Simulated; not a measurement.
```cif
data_pdau11
_symmetry_space_group_name_H-M 'P 1'
_symmetry_Int_Tables_number 1
_cell_length_a 2.8838
_cell_length_b 2.8838
_cell_length_c 70.3334
_cell_angle_alpha 90.000
_cell_angle_beta 90.000
_cell_angle_gamma 120.000
_cell_volume 506.54
loop_
_atom_site_label
_atom_site_type_symbol
_atom_site_fract_x
_atom_site_fract_y
_atom_site_fract_z
_atom_site_occupancy
Au1 Au 0.00000 0.00000 0.09953 1
Au2 Au 0.33333 0.66667 0.13300 1
Au3 Au 0.66667 0.33333 0.16648 1
Au4 Au 0.00000 0.00000 0.19996 1
Au5 Au 0.33333 0.66667 0.23344 1
Au6 Au 0.66667 0.33333 0.26691 1
Au7 Au 0.00000 0.00000 0.30039 1
Au8 Au 0.33333 0.66667 0.33387 1
Au9 Au 0.66667 0.33333 0.36735 1
Au10 Au 0.00000 0.00000 0.40082 1
Au11 Au 0.33333 0.66667 0.43430 1
Pd12 Pd 0.66667 0.33333 0.46556 1
Pd13 Pd 0.00000 0.00000 0.49461 1
Au14 Au 0.66667 0.33333 0.56570 1
Au15 Au 0.00000 0.00000 0.59918 1
Au16 Au 0.33333 0.66667 0.63265 1
Au17 Au 0.66667 0.33333 0.66613 1
Au18 Au 0.00000 0.00000 0.69961 1
Au19 Au 0.33333 0.66667 0.73309 1
Au20 Au 0.66667 0.33333 0.76656 1
Au21 Au 0.00000 0.00000 0.80004 1
Au22 Au 0.33333 0.66667 0.83352 1
Au23 Au 0.66667 0.33333 0.86700 1
Au24 Au 0.00000 0.00000 0.90047 1
_calc_subject 'I(V) of Au(111) + 2 layers Pd(111) / 5.0 Å vacuum / Au(111)'
_calc_method 'plane-wave DFT, PBE, PAW files; density and current solved under bias between two reservoirs (Landauer), atoms on ideal sites; PAW set soft_1 (and 1 further level or step)'
_calc_program 'unnamed code'
_calc_settings_of_one_run 'cutoff 420 eV, 8×8×1 k-mesh, Fermi-Dirac occupations, smearing width 0.1 eV, lead face Au(111), overlayer Pd(111), overlayer layers 2, gap 5 A, plane to plane, PAW set soft 1'
_calc_cost '2 runs, 15 min in all on 4 threads of Arm Neoverse V1, shared host (the runs of this entry)'
_calc_notes 'The program’s warnings: xc potential rough in thin density. Spin-orbit coupling is left out, which matters for Au.'
_calc_conductance_at_0_v '4.1e13 S/m²'
_calc_current_density_at_minus_1_v '-3.35e13 A/m²'
_calc_current_density_at_minus_0p5_v '-1.89e13 A/m²'
_calc_current_density_at_0p5_v '3.47e13 A/m²'
_calc_current_density_at_1_v '5.25e13 A/m²'
_calc_voltage_drop_at_1_v '0.948 V'
```

[Logs are printed without paths, hosts, clocks, repeated set-up lines and the standing remarks that a program may print on its own settings, such as how far it seeks lower states.]

[Hosts, paths, dates, database ids (printed as entryN), source tags and the programs' standing remarks are cut or masked in the printed files.]
